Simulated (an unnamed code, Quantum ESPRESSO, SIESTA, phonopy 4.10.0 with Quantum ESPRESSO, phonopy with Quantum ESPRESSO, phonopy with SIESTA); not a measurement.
## SrLi3 (Pm-3m): what a setting does to phonons from forces

Which setting is enough for the force constants of SrLi3 (Pm-3m)?

Program: Quantum ESPRESSO 7.5. Level of theory: DFT LDA, scalar-relativistic, plane waves, JTH PAW pseudopotentials (first level). Results are calculated unless marked as measured.

The structure was built from a prototype and need not be the compound's stable phase.

## 1. The structure

The structure is cubic, space group Pm-3m (No. 221). Conventional cell: a = 4.839 Å, b = 4.839 Å, c = 4.839 Å, α = 90.00°, β = 90.00°, γ = 90.00°. Sr has 12 Li at 3.42 Å nearest. Li has 4 Sr at 3.42 Å and 8 Li at 3.42 Å nearest. Farther neighbours are not listed.

## 2. A probe with smearing

A cheap run with smearing and empty bands tells whether the crystal has a gap, which sets the smearing width and the k meshes later on.

This step: DFT LDA, scalar-relativistic, plane waves, PAW; PAW set soft_1 (unnamed code).

File input.yaml:

```yaml
crystal:
  lattice:
    - [4.838578, 0.0, 0.0]
    - [0.0, 4.838578, 0.0]
    - [0.0, 0.0, 4.838578]
  atoms:
    - { symbol: Sr, position: [0.0, 0.0, 0.0] }
    - { symbol: Li, position: [0.0, 0.5, 0.5] }
    - { symbol: Li, position: [0.5, 0.0, 0.5] }
    - { symbol: Li, position: [0.5, 0.5, 0.0] }
kpoints:
  mp_grid: { grid: [4, 4, 4] }
hamiltonian:
  xc: lda
  pseudopotentials: { kind: paw, paw: { folder: soft_1 }, xc_functional: pbe }
scf:
  occupations: { method: gaussian, width: 0.1 }
output:
  forces: true
  stress: true
  eigenvalues: true
```

Started as:

```console
> dft run input.yaml --threads 4 --pin off --max-ram 9216MiB --backend cpu --events-out ev --progress --plain --runs-dir out
```

Numbers of over 12 decimals in the logs are rounded to 6 here.

Output:

```text
Engine: dft, aarch64-unknown-linux-gnu
Pseudopotentials: kind: paw
Pseudopotential: Sr, paw, valence charge 10, recommended cutoff 420 eV (normal), soft_1/Sr.paw
Pseudopotential: Li, paw, valence charge 3, recommended cutoff 420 eV (normal), soft_1/Li.paw
Functional definition: SPW92
  exchange = slater_x
  correlation = pw_c
Crystal: 4 atoms, lattice volume = 113.280 Å³
Basis set: ecut = 420 eV, 2205 PW (Γ)
Bands: 14, of which v1, the nominal top of the filled ones, is band 10 counted from 1 (9 counted from 0)
Symmetry: 48 space group operations
Space group: Pm-3m (ITA 221), of the structure as read, at distance tolerance 4.8e-5 Å
k-points: 10 of 64
Non-local potential: Sr, projectors of the file, l = 0: 3, l = 1: 2, l = 2: 2
Non-local potential: Li, projectors of the file, l = 0: 3, l = 1: 2, l = 2: 1
PAW form: soft (Blöchl's): semilocal exchange-correlation on the pseudo side does not see the compensation charge
[...]
E_smearing   = -0.017941  (= −TS)
  E_closure    = -0.000000  (closes the sum)
  Σ components = -4048.762494   (vs F -4048.762494, Δ=0.00e0)
--- Forces (eV/Å), atoms counted from 1 ---
  atom   1  Sr    -0.00000000    -0.00000000    -0.00000000
  atom   2  Li     0.00000000    -0.00000000     0.00000000
  atom   3  Li     0.00000000    -0.00000000    -0.00000000
  atom   4  Li     0.00000000    -0.00000000     0.00000000
  max |Σ_I F_I| component: 1.36e-29 eV/Å
--- Stress (GPa, compression-positive) ---
        0.380100       0.000000       0.000000
        0.000000       0.380100       0.000000
        0.000000       0.000000       0.380100
  P = ⅓ Tr σ = 0.3801 GPa (3.801 kbar)
--- Band table (eV; the first three rows and the last of 10) ---
  k-point 0: bands = [... 6 lower, -15.3458, -0.7319, 3.5275, 3.5275, 4.2725, 4.2725, 4.2725, 6.0639]
  k-point 1: bands = [... 6 lower, -15.3442, -0.3520, 2.3533, 3.5121, 4.0747, 4.0747, 4.9894, 6.0445]
  k-point 2: bands = [... 6 lower, -15.3426, 0.4344, 1.1095, 3.4967, 3.8782, 3.8782, 6.1967, 6.1967]
  k-point 9: bands = [... 6 lower, -15.3723, 2.8946, 3.0629, 3.0629, 3.0629, 3.1333, 3.1333, 3.1333]
[key lines of the parts left out:]
SCF converged after 7 iterations
Free energy (F): -4048.762494 eV
Fermi energy:    2.834616 eV
```

Elapsed: 1.3 s, on 4 threads of Arm Neoverse N1, shared host; peak memory 0.31 GiB.

Worked out from the results:

```yaml
pressure: 0.3801 GPa
volume_per_atom: 28.32 Å³
gap_on_the_k_mesh: 0 eV
```

No gap opens on this mesh, so smearing is kept; the start stands at 0.38 GPa.

## 3. Relaxing the cell, Quantum ESPRESSO LDA

A level has its own equilibrium cell, which is sought here; levels that aren't relaxed below take the first one's cell. Plane waves with JTH PAW potentials: the basis doesn't move with the atoms and converges with the cutoff.

This step: DFT LDA, scalar-relativistic, plane waves, JTH PAW pseudopotentials (Quantum ESPRESSO 7.5).

File relax.py:

```python
import os
import numpy as np
from ase.io import read, write
from ase.calculators.espresso import Espresso, EspressoProfile
from ase.constraints import FixSymmetry
from ase.optimize import BFGS
from ase.filters import FrechetCellFilter

def calculator(label):
    return Espresso(profile=EspressoProfile(command='mpirun -n 4 pw.x -nk 4', pseudo_dir=os.path.abspath('pseudo')), directory=label,
                    pseudopotentials={'Sr': 'Sr.upf', 'Li': 'Li.upf'}, kpts=(10, 10, 10),
                    input_data=dict(ecutwfc=68.0, ecutrho=340.0, occupations='smearing', smearing='fd', degauss=0.00735, conv_thr=1e-10,
                                    mixing_beta=0.7, electron_maxstep=200, tprnfor=True, tstress=True, disk_io='none'))

atoms = read('POSCAR')
atoms.set_constraint(FixSymmetry(atoms, symprec=1e-3))
atoms.calc = calculator('relax')
opt = BFGS(FrechetCellFilter(atoms), trajectory='relax.traj')
if not opt.run(fmax=0.002, steps=80):
    raise RuntimeError('relaxation not converged')
print('cell', atoms.cell.cellpar().round(4), 'volume per atom', round(atoms.get_volume() / len(atoms), 4))
```

File POSCAR:

```
Sr Li
 1.0000000000000000
     4.8385780000000000    0.0000000000000000    0.0000000000000000
     0.0000000000000000    4.8385780000000000    0.0000000000000000
     0.0000000000000000    0.0000000000000000    4.8385780000000000
 Sr  Li 
   1   3
Direct
  0.0000000000000000  0.0000000000000000  0.0000000000000000
  0.0000000000000000  0.5000000000000000  0.5000000000000000
  0.5000000000000000  0.0000000000000000  0.5000000000000000
  0.5000000000000000  0.5000000000000000  0.0000000000000000
```

Started as:

```console
> python relax.py
```

Output:

```text
[clock times left out]
Step          Energy          fmax
BFGS:    0    -4043.874606        0.070336
BFGS:    1    -4043.874818        0.068307
BFGS:    2    -4043.878529        0.003710
BFGS:    3    -4043.878544        0.000107
cell [ 4.8833  4.8833  4.8833 90.     90.     90.    ] volume per atom 29.1121
```

Step by step:

| step | energy less that of the first step (eV) | volume (Å³) |
| --- | --- | --- |
| 1 | 0.0000 | 113.28 |
| 2 | -0.0002 | 113.37 |
| 3 | -0.0039 | 116.28 |
| 4 | -0.0039 | 116.45 |

| conventional cell, symmetrised | before | after | change |
| --- | --- | --- | --- |
| a (Å) | 4.839 | 4.883 | +0.9 % |
| b (Å) | 4.839 | 4.883 | +0.9 % |
| c (Å) | 4.839 | 4.883 | +0.9 % |
| volume (Å³/atom) | 28.32 | 29.11 | +2.8 % |

Final coordinates:

```
Sr Li
1.0
     4.88327    0.00000    0.00000
     0.00000    4.88327    0.00000
     0.00000    0.00000    4.88327
Sr Li
1 3
Direct
  0.00000 0.00000 0.00000
  0.00000 0.50000 0.50000
  0.50000 0.00000 0.50000
  0.50000 0.50000 0.00000
```

Numbers from this step:

| Property | Result |
| --- | --- |
| volume per atom | 29.11 Å³ |

The cutoff is raised for this step, since the stress converges more slowly than the forces and a low one would shrink the cell.

## 4. Displaced cells, Quantum ESPRESSO LDA (own cell)

At the zone centre all cells move alike, so single atoms of the unit cell are moved, by 0.02 Å along the few directions that symmetry leaves unlike. A plane-wave run of another program serves as the yardstick of the series.

File forces.py:

```python
import os
import numpy as np
from ase.io import read, write
from ase.calculators.espresso import Espresso, EspressoProfile
from glob import glob

def calculator(label):
    return Espresso(profile=EspressoProfile(command='mpirun -n 4 pw.x -nk 4', pseudo_dir=os.path.abspath('pseudo')), directory=label,
                    pseudopotentials={'Sr': 'Sr.upf', 'Li': 'Li.upf'}, kpts=(10, 10, 10),
                    input_data=dict(ecutwfc=50.0, ecutrho=250.0, occupations='smearing', smearing='fd', degauss=0.00735, conv_thr=1e-10,
                                    mixing_beta=0.7, electron_maxstep=200, tprnfor=True, tstress=False, disk_io='none'))

forces = []
for name in sorted(glob('POSCAR-*')):
    atoms = read(name, format='vasp')
    atoms.calc = calculator(name.replace('POSCAR', 'disp'))
    forces.append(atoms.get_forces())
    print(name, 'energy', round(atoms.get_potential_energy(), 6), 'eV  largest force', round(float(abs(forces[-1]).max()), 5), 'eV/A', flush=True)
np.save('forces.npy', np.array(forces))
```

File POSCAR:

```
Sr Li
 1.0000000000000000
     4.8832733999999993    0.0000000000000000    0.0000000000000000
     0.0000000000000000    4.8832733999999993    0.0000000000000000
     0.0000000000000000    0.0000000000000000    4.8832733999999993
 Sr  Li 
   1   3
Direct
  0.0000000000000000  0.0000000000000000  0.0000000000000000
  0.0000000000000000  0.4999999999999999  0.4999999999999999
  0.4999999999999999  0.0000000000000000  0.4999999999999999
  0.4999999999999999  0.4999999999999999  0.0000000000000000
```

File displace.py:

```python
import phonopy
from phonopy.interface.calculator import read_crystal_structure, write_supercells_with_displacements

cell, info = read_crystal_structure('POSCAR', interface_mode='vasp')
ph = phonopy.Phonopy(cell, supercell_matrix=[1, 1, 1], primitive_matrix='P')
ph.generate_displacements(distance=0.02)
write_supercells_with_displacements('vasp', ph.supercell, ph.supercells_with_displacements)
ph.save('phonopy_disp.yaml')
print(len(ph.supercells_with_displacements), 'displaced supercells of', len(ph.supercell), 'atoms')
```

Started as:

```console
> python displace.py
> python forces.py
```

Output:

```text
POSCAR-001 energy -4043.864798 eV  largest force 0.04204 eV/A
POSCAR-002 energy -4043.865061 eV  largest force 0.02157 eV/A
```

Hardware: 4 MPI ranks.

The largest force components lie between 0.022 and 0.042 eV/Å. The forces are taken at 50 Ry, well under the cutoff of the relaxation, so they carry a larger basis error.

## 5. Force constants by phonopy, Quantum ESPRESSO LDA (own cell)

Forces over shifts give the constants, symmetry fills in the rest, and the drift of the forces is removed so that the acoustic modes vanish at Γ.

File phonons.py:

```python
import numpy as np
import phonopy

ph = phonopy.load('phonopy_disp.yaml', produce_fc=False, is_nac=False)
f = np.load('forces.npy')
ph.forces = f - f.mean(axis=1, keepdims=True)
ph.produce_force_constants()
ph.symmetrize_force_constants()
ph.run_qpoints([[0, 0, 0]])
print('THz', np.round(ph.qpoints.frequencies[0], 3))
ph.set_irreps([0, 0, 0], degeneracy_tolerance=0.05)
ph.show_irreps()
```

Started as:

```console
> python phonons.py
```

Output:

```text
THz [-0.     0.     0.     1.097  1.097  1.097  7.284  7.284  7.284  7.826
  7.826  7.826]

-------------------------------
  Irreducible representations
-------------------------------
q-point: [0. 0. 0.]
Point group: m-3m
Point group at q-point: m-3m

Original rotation matrices:

     1         2         3         4         5         6
 --------  --------  --------  --------  --------  --------
  1  0  0  -1  0  0   0 -1  0   0  1  0  -1  0  0   1  0  0
  0  1  0   0 -1  0   1  0  0  -1  0  0   0 -1  0   0  1  0
  0  0  1   0  0 -1   0  0  1   0  0 -1   0  0  1   0  0 -1

     7         8         9        10        11        12
 --------  --------  --------  --------  --------  --------
  0  1  0   0 -1  0   1  0  0  -1  0  0   0 -1  0   0  1  0
 -1  0  0   1  0  0   0 -1  0   0  1  0  -1  0  0   1  0  0
  0  0  1   0  0 -1   0  0 -1   0  0  1   0  0 -1   0  0  1

    13        14        15        16        17        18
 --------  --------  --------  --------  --------  --------
 -1  0  0   1  0  0   0  1  0   0 -1  0   0  0  1   0  0 -1
  0  1  0   0 -1  0   1  0  0  -1  0  0   1  0  0  -1  0  0
  0  0 -1   0  0  1   0  0 -1   0  0  1   0  1  0   0 -1  0

    19        20        21        22        23        24
 --------  --------  --------  --------  --------  --------
  0  0  1   0  0 -1   0  0  1   0  0 -1   0  0  1   0  0 -1
  0 -1  0   0  1  0  -1  0  0   1  0  0   0  1  0   0 -1  0
  1  0  0  -1  0  0   0 -1  0   0  1  0  -1  0  0   1  0  0

    25        26        27        28        29        30
 --------  --------  --------  --------  --------  --------
  0  0 -1   0  0  1   0  0 -1   0  0  1   0  0 -1   0  0  1
  1  0  0  -1  0  0   0 -1  0   0  1  0  -1  0  0   1  0  0
  0 -1  0   0  1  0  -1  0  0   1  0  0   0  1  0   0 -1  0

    31        32        33        34        35        36
 --------  --------  --------  --------  --------  --------
  0  0 -1   0  0  1   0  1  0   0 -1  0   1  0  0  -1  0  0
[...]
37        38        39        40        41        42
 --------  --------  --------  --------  --------  --------
[...]
43        44        45        46        47        48
 --------  --------  --------  --------  --------  --------
[...]
Transformation matrix:

 1.000  0.000  0.000
 0.000  1.000  0.000
 0.000  0.000  1.000

Rotation matrices after transformation matrix:

     E         i        C4        S4       C4^2       sgh
 --------  --------  --------  --------  --------  --------
[...]
C4        S4       C4^2       sgh       C2        sgd
 --------  --------  --------  --------  --------  --------
[...]
C4^2       sgh       C2        sgd       C3        S6
 --------  --------  --------  --------  --------  --------
[...]
C2        sgd       C3        S6        C4        S4
 --------  --------  --------  --------  --------  --------
[...]
C3        S6        C2        sgd       C3        S6
 --------  --------  --------  --------  --------  --------
[...]
C4        S4        C3        S6        C4        S4
 --------  --------  --------  --------  --------  --------
[...]
0  1  0   0 -1  0   0  0  1   0  0 -1   0  0  1   0  0 -1
  1  0  0  -1  0  0   1  0  0  -1  0  0   0 -1  0   0  1  0

    C3        S6        C2        sgd       C3        S6
 --------  --------  --------  --------  --------  --------
  0 -1  0   0  1  0  -1  0  0   1  0  0   0 -1  0   0  1  0
  0  0  1   0  0 -1   0  0  1   0  0 -1   0  0 -1   0  0  1
 -1  0  0   1  0  0   0  1  0   0 -1  0   1  0  0  -1  0  0

    C2        sgd       C3        S6        C4        S4
 --------  --------  --------  --------  --------  --------
 -1  0  0   1  0  0   0  1  0   0 -1  0   1  0  0  -1  0  0
  0  0 -1   0  0  1   0  0 -1   0  0  1   0  0 -1   0  0  1
  0 -1  0   0  1  0  -1  0  0   1  0  0   0  1  0   0 -1  0

Character table:

  1 (  -0.000): T1u
    ( 3,   0.0) ( 3, 180.0) ( 1,   0.0) ( 1, 180.0) ( 1, 180.0) ( 1,   0.0)
    ( 1,   0.0) ( 1, 180.0) ( 1, 180.0) ( 1,   0.0) ( 1, 180.0) ( 1,   0.0)
    ( 1, 180.0) ( 1,   0.0) ( 1, 180.0) ( 1,   0.0) ( 0,   0.0) ( 0,   0.0)
    ( 1, 180.0) ( 1,   0.0) ( 0,   0.0) ( 0,   0.0) ( 1,   0.0) ( 1, 180.0)
    ( 0,   0.0) ( 0,   0.0) ( 1, 180.0) ( 1,   0.0) ( 0,   0.0) ( 0,   0.0)
    ( 1,   0.0) ( 1, 180.0) ( 0,   0.0) ( 0,   0.0) ( 1,   0.0) ( 1, 180.0)
    ( 0,   0.0) ( 0,   0.0) ( 1, 180.0) ( 1,   0.0) ( 0,   0.0) ( 0,   0.0)
    ( 1, 180.0) ( 1,   0.0) ( 0,   0.0) ( 0,   0.0) ( 1,   0.0) ( 1, 180.0)

  4 (   1.097): T1u
    ( 3,   0.0) ( 3, 180.0) ( 1,   0.0) ( 1, 180.0) ( 1, 180.0) ( 1,   0.0)
    ( 1,   0.0) ( 1, 180.0) ( 1, 180.0) ( 1,   0.0) ( 1, 180.0) ( 1,   0.0)
    ( 1, 180.0) ( 1,   0.0) ( 1, 180.0) ( 1,   0.0) ( 0,   0.0) ( 0,   0.0)
    ( 1, 180.0) ( 1,   0.0) ( 0,   0.0) ( 0,   0.0) ( 1,   0.0) ( 1, 180.0)
    ( 0,   0.0) ( 0,   0.0) ( 1, 180.0) ( 1,   0.0) ( 0,   0.0) ( 0,   0.0)
    ( 1,   0.0) ( 1, 180.0) ( 0,   0.0) ( 0,   0.0) ( 1,   0.0) ( 1, 180.0)
    ( 0,   0.0) ( 0,   0.0) ( 1, 180.0) ( 1,   0.0) ( 0,   0.0) ( 0,   0.0)
    ( 1, 180.0) ( 1,   0.0) ( 0,   0.0) ( 0,   0.0) ( 1,   0.0) ( 1, 180.0)

  7 (   7.284): T1u
[...]
10 (   7.826): T2u
    ( 3,   0.0) ( 3, 180.0) ( 1, 180.0) ( 1,   0.0) ( 1, 180.0) ( 1,   0.0)
    ( 1, 180.0) ( 1,   0.0) ( 1, 180.0) ( 1,   0.0) ( 1,   0.0) ( 1, 180.0)
    ( 1, 180.0) ( 1,   0.0) ( 1,   0.0) ( 1, 180.0) ( 0,   0.0) ( 0,   0.0)
    ( 1,   0.0) ( 1, 180.0) ( 0,   0.0) ( 0,   0.0) ( 1, 180.0) ( 1,   0.0)
    ( 0,   0.0) ( 0,   0.0) ( 1,   0.0) ( 1, 180.0) ( 0,   0.0) ( 0,   0.0)
    ( 1, 180.0) ( 1,   0.0) ( 0,   0.0) ( 0,   0.0) ( 1, 180.0) ( 1,   0.0)
    ( 0,   0.0) ( 0,   0.0) ( 1,   0.0) ( 1, 180.0) ( 0,   0.0) ( 0,   0.0)
    ( 1,   0.0) ( 1, 180.0) ( 0,   0.0) ( 0,   0.0) ( 1, 180.0) ( 1,   0.0)
```

Worked out from the results:

```yaml
highest_optical_zone_centre_mode_no_lo_to_term: 261.0 cm⁻¹
lowest_optical_zone_centre_mode: 36.58 cm⁻¹
```

No LO-TO term; unit eigenvectors of the mass-weighted matrix. Modes at Γ, with each element's share of the kinetic energy:

| mode | frequency (cm⁻¹) | symmetry | Sr % | Li % |
| --- | --- | --- | --- | --- |
| 1 | 0.0 | T1u | 81 | 19 |
| 2 | 0.0 | T1u | 81 | 19 |
| 3 | 0.0 | T1u | 81 | 19 |
| 4 | 36.6 | T1u | 8 | 92 |
| 5 | 36.6 | T1u | 8 | 92 |
| 6 | 36.6 | T1u | 8 | 92 |
| 7 | 243.0 | T1u | 11 | 89 |
| 8 | 243.0 | T1u | 11 | 89 |
| 9 | 243.0 | T1u | 11 | 89 |
| 10 | 261.0 | T2u | 0 | 100 |
| 11 | 261.0 | T2u | 0 | 100 |
| 12 | 261.0 | T2u | 0 | 100 |

Displacements in mode 6 (36.6 cm⁻¹), the largest set to 1:
```
Sr1  0.00 -0.08 -0.02
Li2  0.00  0.04  0.01
Li3  0.00  1.00  0.01
Li4  0.00  0.04  0.25
```

Displacements in mode 12 (261.0 cm⁻¹), the largest set to 1:
```
Sr1  0.00  0.00  0.00
Li2  0.00  1.00  0.28
Li3  0.36  0.00 -0.28
Li4 -0.36 -1.00  0.00
```

The lowest optical mode at Γ lies at 37 cm⁻¹.

## 6. Displaced cells, smearing 0.1 eV

Smearing blurs the Fermi surface: a wide one hides anomalies, a narrow one needs more k-points. Strictly confined atomic orbitals (DZP) keep the basis small; forces then carry an error of the basis and a ripple from the real-space grid.

This step: DFT LDA, numerical atomic orbitals (DZP), PseudoDojo norm-conserving pseudopotentials converted to PSML (SIESTA 5.4.2).

File forces.py:

```python
import os
import numpy as np
from ase.io import read, write
from ase.units import Rydberg
from ase.calculators.siesta import Siesta
from ase.calculators.siesta.parameters import Species
from glob import glob

def calculator(label):
    return Siesta(label='siesta', directory=label, command='mpirun -n 4 siesta < PREFIX.fdf > PREFIX.out', xc='PW92', basis_set='DZP',
                  energy_shift=0.01 * Rydberg, mesh_cutoff=800 * Rydberg, spin='non-polarized', pseudo_path=os.path.abspath('pseudo'), symlink_pseudos=True,
                  species=[Species(symbol=e, basis_set='DZP', pseudopotential=e + '.psml') for e in ['Sr', 'Li']],
                  fdf_arguments={'kgrid.MonkhorstPack': ['10 0 0 0.0', '0 10 0 0.0', '0 0 10 0.0'], 'SCF.DM.Tolerance': 1e-6, 'MaxSCFIterations': 200, 'SCF.MustConverge': True,
                                 'ElectronicTemperature': '0.1 eV', 'SCF.Mixer.Weight': 0.2, 'SCF.Mixer.History': 8, 'Diag.ParallelOverK': True, 'PAO.Polarization.NonPerturbative': True,
                                 'Grid.CellSampling': ['0.5 0.5 0.0', '0.5 0.0 0.5', '0.0 0.5 0.5']})

forces = []
for name in sorted(glob('POSCAR-*')):
    atoms = read(name, format='vasp')
    atoms.calc = calculator(name.replace('POSCAR', 'disp'))
    forces.append(atoms.get_forces())
    print(name, 'energy', round(atoms.get_potential_energy(), 6), 'eV  largest force', round(float(abs(forces[-1]).max()), 5), 'eV/A', flush=True)
np.save('forces.npy', np.array(forces))
```

POSCAR is that of step 4.

displace.py is that of step 4.

Started as:

```console
> python displace.py
> python forces.py
```

Output:

```text
POSCAR-001 energy -1510.925795 eV  largest force 0.05279 eV/A
POSCAR-002 energy -1510.92613 eV  largest force 0.02587 eV/A
```

The largest force components lie between 0.026 and 0.053 eV/Å.

(Part 1 of 3 ends here.)

[Host names and launcher messages were left out of these logs when they were recorded.]

[Logs are printed without paths, hosts, clocks, repeated set-up lines and the standing remarks that a program may print on its own settings, such as how far it seeks lower states.]

[Hosts, paths, dates, database ids (printed as entryN), source tags and the programs' standing remarks are cut or masked in the printed files.]
